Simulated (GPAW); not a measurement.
# Work function of 1T-FeClI monolayer at several levels

Aim: the work function of both faces of 1T-FeClI monolayer, and its spread over functionals and bases.

Program: GPAW 26.7.0. Level of theory: GPAW, PAW setups; layer in a repeated cell with vacuum, relaxation of atoms and in-plane cell, in the first sound run; inputs show where later runs differ. Results are calculated unless marked as measured.

Report form: the programs' logs are mostly left out.

## 1. Set-up

The cell holds 3 atoms: 1 I, 1 Fe and 1 Cl. Its edges and angles: a = 3.604 Å, b = 3.604 Å, c = 20.629 Å, α = 90.0°, β = 90.0°, γ = 120.0°. Vacuum lies along c.

Structure file:

```
I Fe Cl
1.0
     3.60398    0.00000    0.00000
    -1.80199    3.12114    0.00000
     0.00000    0.00000   20.62940
I Fe Cl
1 1 1
Direct
  0.66667 0.33333 0.43627
  0.00000 0.00000 0.51691
  0.33333 0.66667 0.56373
```

## 2. Relaxation

The atoms are relaxed first, since the surface dipole, and with it the work function, follows the positions of the outer layers.

The input, run.py:

```python
import json
import numpy as np
from ase import Atoms
from ase.filters import FrechetCellFilter
from ase.optimize import BFGS
from gpaw import GPAW, PW

slab = Atoms(
    ['I', 'Fe', 'Cl'],
    positions=[
        [1.80199, 1.04038, 9.00000],
        [0.00000, 0.00000, 10.66353],
        [-0.00000, 2.08076, 11.62938]],
    cell=[[3.60398, 0.0, 0.0], [-1.80199, 3.12114, 0.0], [0.0, 0.0, 20.6294]],
    pbc=[True, True, True],
    magmoms=[0.0, 4.0, 0.0])

slab.calc = GPAW(mode=PW(600), xc='PBE', kpts={'size': (9, 9, 1), 'gamma': True},
                 occupations={'name': 'fermi-dirac', 'width': 0.05}, nbands='160%',
                 convergence={'density': 1e-05}, maxiter=200,
                 symmetry={'tolerance': 1e-3}, txt='slab.txt')
result = {}
# The in-plane cell is free; stress needs a cell that repeats along all three vectors
path = []
opt = BFGS(FrechetCellFilter(slab, mask=[1, 1, 0, 0, 0, 1]), maxstep=0.2)
opt.attach(lambda: path.append((slab.get_potential_energy(), slab.positions.tolist(), slab.get_forces().tolist())))
result['relaxed'] = bool(opt.run(fmax=0.02, steps=45))
result['path'] = path
result['cell'] = slab.cell.tolist()
print('in-plane lattice', slab.cell.cellpar().round(4)[[0, 1, 5]])
energy = slab.get_potential_energy()
fermi = slab.calc.get_fermi_level()
v = slab.calc.get_electrostatic_potential().mean((0, 1)) - fermi
n = slab.calc.get_pseudo_density().mean((0, 1))
L = slab.cell[2, 2]
z = np.arange(len(v)) * L / len(v)
low, high = slab.positions[:, 2].min(), slab.positions[:, 2].max()
below, above = np.interp([low - 6.8, high + 6.8], z, v)
slopes = [np.interp(x, z, np.gradient(v, z)) for x in (low - 6.8, high + 6.8)]
eps = np.array([[slab.calc.get_eigenvalues(k, s) for k in range(len(slab.calc.get_ibz_k_points()))]
                for s in range(slab.calc.get_number_of_spins())]) - fermi
top, bottom = eps[eps < 0].max(), eps[eps > 0].min()
dipole = slab.get_dipole_moment()[2]
print(f'energy {energy:.4f} eV, Fermi level {fermi:.4f} eV, dipole {dipole:.5f} e A')
print(f'potential 6.8 A off the faces, from the Fermi level: lower {below:.4f} eV, upper {above:.4f} eV')
print(f'slope of the potential there: lower {slopes[0]:.5f}, upper {slopes[1]:.5f} eV/A')
print(f'nearest levels on the mesh: {top:.4f} and {bottom:.4f} eV')
print('magnetic moment', round(slab.get_magnetic_moment(), 3))
result.update(energy=energy, fermi=fermi, dipole=dipole, below=below, above=above, slopes=slopes, edges=[top, bottom],
              z=z.tolist(), v=v.tolist(), n=n.tolist(), positions=slab.positions.tolist(),
              forces=slab.get_forces(apply_constraint=False).tolist(), moments=slab.get_magnetic_moments().tolist())
json.dump(result, open('result.json', 'w'))
```

Launch:

```bash
OMP_NUM_THREADS=1 OPENBLAS_NUM_THREADS=1 python run.py
```

Elapsed: 12 min, on 1 thread of Arm Neoverse V2, shared host; peak memory 0.63 GiB.

Numbers from this step:

```yaml
dipole_along_the_normal: -0.05217 e·Å
levels_nearest_the_fermi_level_on_the_mesh: -0.02386, 0.01605 eV from the Fermi level
site_moments: 0.1598, 3.359, 0.07940 μB
sum_of_the_site_moments: 3.598 μB
```

The electrostatic potential energy of an electron (without an applied field's), less the Fermi level, planar mean by z:

| z (Å) | electrostatic potential energy of an electron (without an applied field's), less the Fermi level, planar mean (eV) |
| --- | --- |
| 0 | 5.10 |
| 1 | 5.06 |
| 2 | 5.03 |
| 3 | 4.99 |
| 4 | 4.95 |
| 5 | 4.92 |
| 6 | 4.87 |
| 7 | 4.60 |
| 8 | 0.141 |
| 9 | -16.9 |
| 10 | -2.99 |
| 11 | -5.53 |
| 12 | -10.0 |
| 13 | 4.61 |
| 14 | 5.31 |
| 15 | 5.30 |
| 16 | 5.27 |
| 17 | 5.23 |
| 18 | 5.19 |
| 19 | 5.16 |
| 20 | 5.12 |

The pseudo valence density, planar mean oscillates, so the rows of the table below give means over windows of 0.5 Å about each position, cut where the curve ends. Its maxima inside the range that stand out by 2 % of the span (Å: e/Å³): 8.42: 0.301, 9.46: 0.342, 10.66: 0.670, 11.52: 0.434. Its minima: 8.77: 0.161, 9.97: 0.279, 11.17: 0.391.

Table of pseudo valence density, planar mean by z; means over each step:

| z (Å) | pseudo valence density, planar mean (e/Å³) |
| --- | --- |
| 5.0 | 3.5e-5 |
| 5.5 | 1.6e-4 |
| 6.0 | 7.0e-4 |
| 6.5 | 0.00309 |
| 7.0 | 0.0137 |
| 7.5 | 0.0577 |
| 8.0 | 0.191 |
| 8.5 | 0.257 |
| 9.0 | 0.215 |
| 9.5 | 0.320 |
| 10.0 | 0.315 |
| 10.5 | 0.578 |
| 11.0 | 0.461 |
| 11.5 | 0.414 |
| 12.0 | 0.368 |
| 12.5 | 0.223 |
| 13.0 | 0.0554 |
| 13.5 | 0.0102 |
| 14.0 | 0.00188 |
| 14.5 | 3.7e-4 |
| 15.0 | 7.3e-5 |
| 15.5 | 1.5e-5 |

Site moment by atom:

| atom | site moment (μB) |
| --- | --- |
| I1 | 0.16 |
| Fe2 | 3.36 |
| Cl3 | 0.08 |

The relaxation lowered the energy of the cell by 0.678 eV (energies extrapolated to zero smearing; the optimiser's log prints free energies). The largest force left on a free atom is 0.0088 eV/Å.

## 3. Plane waves, PBE

The work function is the vacuum plateau of the electrostatic potential less the Fermi level; a dipole layer lets the two faces have plateaus of their own.

This step: GPAW, PAW setups; slab in vacuum (GPAW 26.7.0).

The cell differs from the one that the last finished run ended in (c 20.629 → 20.976 Å).

Changes to run.py since step 2:

```diff
@@ -3,4 +3,2 @@
 from ase import Atoms
-from ase.filters import FrechetCellFilter
-from ase.optimize import BFGS
 from gpaw import GPAW, PW
@@ -10,22 +8,15 @@
     positions=[
-        [1.80199, 1.04038, 9.00000],
-        [0.00000, 0.00000, 10.66353],
-        [-0.00000, 2.08076, 11.62938]],
-    cell=[[3.60398, 0.0, 0.0], [-1.80199, 3.12114, 0.0], [0.0, 0.0, 20.6294]],
-    pbc=[True, True, True],
+        [1.90881, 1.10205, 9.00000],
+        [-0.00000, 0.00000, 10.72422],
+        [-0.00000, 2.20410, 11.97636]],
+    cell=[[3.81762, 0.0, 0.0], [-1.90881, 3.30616, 0.0], [0.0, 0.0, 20.9764]],
+    pbc=[True, True, False],
     magmoms=[0.0, 4.0, 0.0])
 
-slab.calc = GPAW(mode=PW(600), xc='PBE', kpts={'size': (9, 9, 1), 'gamma': True},
+slab.calc = GPAW(mode=PW(400), xc='PBE', kpts={'size': (9, 9, 1), 'gamma': True},
                  occupations={'name': 'fermi-dirac', 'width': 0.05}, nbands='160%',
                  convergence={'density': 1e-05}, maxiter=200,
+                 poissonsolver={'dipolelayer': 'xy'},
                  symmetry={'tolerance': 1e-3}, txt='slab.txt')
 result = {}
-# The in-plane cell is free; stress needs a cell that repeats along all three vectors
-path = []
-opt = BFGS(FrechetCellFilter(slab, mask=[1, 1, 0, 0, 0, 1]), maxstep=0.2)
-opt.attach(lambda: path.append((slab.get_potential_energy(), slab.positions.tolist(), slab.get_forces().tolist())))
-result['relaxed'] = bool(opt.run(fmax=0.02, steps=45))
-result['path'] = path
-result['cell'] = slab.cell.tolist()
-print('in-plane lattice', slab.cell.cellpar().round(4)[[0, 1, 5]])
 energy = slab.get_potential_energy()
```

Wall time 50 s (1 thread); peak memory 0.26 GiB.

This step gave:

```yaml
dipole_along_the_normal: -0.04029 e·Å
levels_nearest_the_fermi_level_on_the_mesh: -0.02395, 0.01611 eV from the Fermi level
upper_work_function: 5.393 eV
lower_work_function: 4.815 eV
site_moments: 0.1589, 3.358, 0.07836 μB
sum_of_the_site_moments: 3.595 μB
```

The electrostatic potential energy of an electron (without an applied field's), less the Fermi level, planar mean by z:

z (Å), electrostatic potential energy of an electron (without an applied field's), less the Fermi level, planar mean (eV) and a bar from the least value:
```
        0        5.1 ##############################
        1        4.8 #############################
        2        4.8 #############################
        3        4.8 #############################
        4        4.8 #############################
        5        4.8 #############################
        6        4.8 #############################
        7        4.6 #############################
        8        1.6 #########################
        9      -18.0 
       10       -2.4 ####################
       11       -7.1 ##############
       12      -12.3 #######
       13        4.2 ############################
       14        5.3 ##############################
       15        5.4 ##############################
       16        5.4 ##############################
       17        5.4 ##############################
       18        5.4 ##############################
       19        5.4 ##############################
       20        5.4 ##############################
```

The pseudo valence density, planar mean oscillates, so the rows of the table below give means over windows of 0.5 Å about each position, cut where the curve ends. Its maxima inside the range that stand out by 2 % of the span (Å: e/Å³): 8.56: 0.301, 9.63: 0.336, 10.70: 0.679, 11.56: 0.430. Its minima: 8.99: 0.147, 10.06: 0.275, 11.34: 0.394.

The pseudo valence density, planar mean by z; means over each step:

| z (Å) | pseudo valence density, planar mean (e/Å³) |
| --- | --- |
| 5.0 | 2.5e-5 |
| 5.5 | 1.1e-4 |
| 6.0 | 4.8e-4 |
| 6.5 | 0.00216 |
| 7.0 | 0.00925 |
| 7.5 | 0.0411 |
| 8.0 | 0.148 |
| 8.5 | 0.266 |
| 9.0 | 0.198 |
| 9.5 | 0.311 |
| 10.0 | 0.296 |
| 10.5 | 0.509 |
| 11.0 | 0.522 |
| 11.5 | 0.415 |
| 12.0 | 0.381 |
| 12.5 | 0.278 |
| 13.0 | 0.0892 |
| 13.5 | 0.0166 |
| 14.0 | 0.00308 |
| 14.5 | 6.1e-4 |
| 15.0 | 1.1e-4 |
| 15.5 | 2.3e-5 |

The potential is flat to 2.9e-5 eV/Å where it is read, so the vacuum is wide enough.

## 4. OptPBE vdW: xc = "optPBE-vdW"

The same geometry under optPBE-vdW, to see how far the functional moves the levels against the vacuum (the van der Waals functionals take revPBE setups).

Changes to run.py since step 3:

```diff
@@ -15,3 +15,3 @@
 
-slab.calc = GPAW(mode=PW(400), xc='PBE', kpts={'size': (9, 9, 1), 'gamma': True},
+slab.calc = GPAW(mode=PW(400), xc='optPBE-vdW', kpts={'size': (9, 9, 1), 'gamma': True},
                  occupations={'name': 'fermi-dirac', 'width': 0.05}, nbands='160%',
```

It took 60 s on 1 thread; peak memory 0.43 GiB.

This step gave:

* dipole along the normal: -0.04103 e·Å
* levels nearest the Fermi level on the mesh: -0.02355, 0.01572 eV from the Fermi level
* upper work function: 5.688 eV
* lower work function: 5.100 eV
* site moments: 0.1648, 3.347, 0.08034 μB
* sum of the site moments: 3.592 μB

The electrostatic potential energy of an electron (without an applied field's), less the Fermi level, planar mean by z:

| z (Å) | electrostatic potential energy of an electron (without an applied field's), less the Fermi level, planar mean (eV) |
| --- | --- |
| 0.0 | 5.39 |
| 0.5 | 5.10 |
| 1.0 | 5.10 |
| 1.5 | 5.10 |
| 2.0 | 5.10 |
| 2.5 | 5.10 |
| 3.0 | 5.10 |
| 3.5 | 5.10 |
| 4.0 | 5.10 |
| 4.5 | 5.10 |
| 5.0 | 5.10 |
| 5.5 | 5.10 |
| 6.0 | 5.09 |
| 6.5 | 5.05 |
| 7.0 | 4.91 |
| 7.5 | 4.31 |
| 8.0 | 1.79 |
| 8.5 | -7.12 |
| 9.0 | -17.9 |
| 9.5 | -8.14 |
| 10.0 | -2.37 |
| 10.5 | -7.32 |
| 11.0 | -6.95 |
| 11.5 | -5.30 |
| 12.0 | -12.1 |
| 12.5 | -0.635 |
| 13.0 | 4.42 |
| 13.5 | 5.44 |
| 14.0 | 5.64 |
| 14.5 | 5.68 |
| 15.0 | 5.69 |
| 15.5 | 5.69 |
| 16.0 | 5.69 |
| 16.5 | 5.69 |
| 17.0 | 5.69 |
| 17.5 | 5.69 |
| 18.0 | 5.69 |
| 18.5 | 5.69 |
| 19.0 | 5.69 |
| 19.5 | 5.69 |
| 20.0 | 5.69 |
| 20.5 | 5.69 |

The pseudo valence density, planar mean oscillates, so the rows of the table below give means over windows of 1 Å about each position, cut where the curve ends. Its maxima inside the range that stand out by 2 % of the span (Å: e/Å³): 8.6: 0.301, 9.6: 0.336, 10.7: 0.681, 11.6: 0.430. Its minima: 9.0: 0.147, 10.1: 0.274, 11.3: 0.393.

Pseudo valence density, planar mean against z; means over each step:

| z (Å) | pseudo valence density, planar mean (e/Å³) |
| --- | --- |
| 5 | 4.3e-5 |
| 6 | 7.3e-4 |
| 7 | 0.0122 |
| 8 | 0.154 |
| 9 | 0.240 |
| 10 | 0.332 |
| 11 | 0.514 |
| 12 | 0.378 |
| 13 | 0.107 |
| 14 | 0.00440 |
| 15 | 1.9e-4 |
| 16 | 8.3e-6 |

Site moment by atom:

| atom | site moment (μB) |
| --- | --- |
| I1 | 0.16 |
| Fe2 | 3.35 |
| Cl3 | 0.08 |

Force by atom:

| atom | x (eV/Å) | y (eV/Å) | z (eV/Å) | size |
| --- | --- | --- | --- | --- |
| I1 | 0.000 | 0.000 | -0.239 | 0.239 |
| Fe2 | 0.000 | 0.000 | 0.065 | 0.065 |
| Cl3 | 0.000 | 0.000 | 0.174 | 0.174 |

The upper face's work function is 5.688 eV, against 5.393 eV in the first plane-wave PBE run at this geometry.

## 5. Self-consistent run: xc = "RPBE"

The same geometry under RPBE, to see how far the functional moves the levels against the vacuum.

Changes to run.py since step 4:

```diff
@@ -15,3 +15,3 @@
 
-slab.calc = GPAW(mode=PW(400), xc='optPBE-vdW', kpts={'size': (9, 9, 1), 'gamma': True},
+slab.calc = GPAW(mode=PW(400), xc='RPBE', kpts={'size': (9, 9, 1), 'gamma': True},
                  occupations={'name': 'fermi-dirac', 'width': 0.05}, nbands='160%',
```

The job ended after 49 s (1 thread; peak memory 0.26 GiB).

Numbers from this step:

```yaml
dipole_along_the_normal: -0.03957 e·Å
levels_nearest_the_fermi_level_on_the_mesh: -0.01814, 0.01894 eV from the Fermi level
upper_work_function: 5.278 eV
lower_work_function: 4.711 eV
site_moments: 0.1564, 3.376, 0.07578 μB
sum_of_the_site_moments: 3.608 μB
```

Table of electrostatic potential energy of an electron (without an applied field's), less the Fermi level, planar mean by z:

z (Å), electrostatic potential energy of an electron (without an applied field's), less the Fermi level, planar mean (eV) and a bar from the least value:
```
      0.0        5.0 ##############################
      0.5        4.7 #############################
      1.0        4.7 #############################
      1.5        4.7 #############################
      2.0        4.7 #############################
      2.5        4.7 #############################
      3.0        4.7 #############################
      3.5        4.7 #############################
      4.0        4.7 #############################
      4.5        4.7 #############################
      5.0        4.7 #############################
      5.5        4.7 #############################
      6.0        4.7 #############################
      6.5        4.7 #############################
      7.0        4.5 #############################
      7.5        4.0 ############################
      8.0        1.5 #########################
      8.5       -7.4 ##############
      9.0      -18.1 
      9.5       -8.3 #############
     10.0       -2.6 ####################
     10.5       -7.6 #############
     11.0       -7.2 ##############
     11.5       -5.6 ################
     12.0      -12.4 #######
     12.5       -1.0 ######################
     13.0        4.1 ############################
     13.5        5.0 ##############################
     14.0        5.2 ##############################
     14.5        5.3 ##############################
     15.0        5.3 ##############################
     15.5        5.3 ##############################
     16.0        5.3 ##############################
     16.5        5.3 ##############################
     17.0        5.3 ##############################
     17.5        5.3 ##############################
     18.0        5.3 ##############################
     18.5        5.3 ##############################
     19.0        5.3 ##############################
     19.5        5.3 ##############################
     20.0        5.3 ##############################
     20.5        5.3 ##############################
```

The upper face's work function is 5.278 eV, against 5.393 eV in the first plane-wave PBE run at this geometry.

## 6. Self-consistent run: xc = "LDA"

The same geometry under LDA, to see how far the functional moves the levels against the vacuum.

Changes to run.py since step 5:

```diff
@@ -15,3 +15,3 @@
 
-slab.calc = GPAW(mode=PW(400), xc='RPBE', kpts={'size': (9, 9, 1), 'gamma': True},
+slab.calc = GPAW(mode=PW(400), xc='LDA', kpts={'size': (9, 9, 1), 'gamma': True},
                  occupations={'name': 'fermi-dirac', 'width': 0.05}, nbands='160%',
```

Run time: 49 s. Hardware: 1 thread; peak memory 0.25 GiB.

Numbers from this step:

- dipole along the normal: -0.04209 e·Å
- levels nearest the Fermi level on the mesh: -0.006371, 0.01887 eV from the Fermi level
- upper work function: 5.674 eV
- lower work function: 5.070 eV
- site moments: 0.1656, 3.314, 0.08517 μB
- sum of the site moments: 3.564 μB

The electrostatic potential energy of an electron (without an applied field's), less the Fermi level, planar mean by z:

| z (Å) | electrostatic potential energy of an electron (without an applied field's), less the Fermi level, planar mean (eV) |
| --- | --- |
| 0.0 | 5.37 |
| 0.5 | 5.07 |
| 1.0 | 5.07 |
| 1.5 | 5.07 |
| 2.0 | 5.07 |
| 2.5 | 5.07 |
| 3.0 | 5.07 |
| 3.5 | 5.07 |
| 4.0 | 5.07 |
| 4.5 | 5.07 |
| 5.0 | 5.07 |
| 5.5 | 5.07 |
| 6.0 | 5.06 |
| 6.5 | 5.03 |
| 7.0 | 4.91 |
| 7.5 | 4.34 |
| 8.0 | 1.87 |
| 8.5 | -6.98 |
| 9.0 | -17.7 |
| 9.5 | -7.87 |
| 10.0 | -2.07 |
| 10.5 | -7.05 |
| 11.0 | -6.72 |
| 11.5 | -5.08 |
| 12.0 | -11.9 |
| 12.5 | -0.552 |
| 13.0 | 4.46 |
| 13.5 | 5.45 |
| 14.0 | 5.63 |
| 14.5 | 5.67 |
| 15.0 | 5.67 |
| 15.5 | 5.67 |
| 16.0 | 5.67 |
| 16.5 | 5.67 |
| 17.0 | 5.67 |
| 17.5 | 5.67 |
| 18.0 | 5.67 |
| 18.5 | 5.67 |
| 19.0 | 5.67 |
| 19.5 | 5.67 |
| 20.0 | 5.67 |
| 20.5 | 5.67 |

The upper face's work function is 5.674 eV, against 5.393 eV in the first plane-wave PBE run at this geometry.

## 7. Self-consistent run: xc = "revPBE"

The same geometry under revPBE, to see how far the functional moves the levels against the vacuum.

Changes to run.py since step 6:

```diff
@@ -15,3 +15,3 @@
 
-slab.calc = GPAW(mode=PW(400), xc='LDA', kpts={'size': (9, 9, 1), 'gamma': True},
+slab.calc = GPAW(mode=PW(400), xc='revPBE', kpts={'size': (9, 9, 1), 'gamma': True},
                  occupations={'name': 'fermi-dirac', 'width': 0.05}, nbands='160%',
```

Elapsed: 46 s, on 1 thread; peak memory 0.26 GiB.

This step gave:

| Item | Value |
| --- | --- |
| dipole along the normal | -0.03941 e·Å |
| levels nearest the Fermi level on the mesh | -0.01929, 0.01839 eV from the Fermi level |
| upper work function | 5.278 eV |
| lower work function | 4.714 eV |
| site moments | 0.1567, 3.372, 0.07622 μB |
| sum of the site moments | 3.604 μB |

The upper face's work function is 5.278 eV, against 5.393 eV in the first plane-wave PBE run at this geometry.

[end of part 1 of 2]

[Logs are printed without paths, hosts, clocks, repeated set-up lines and the standing remarks that a program may print on its own settings, such as how far it seeks lower states.]

[Hosts, paths, dates, database ids (printed as entryN), source tags and the programs' standing remarks are cut or masked in the printed files.]
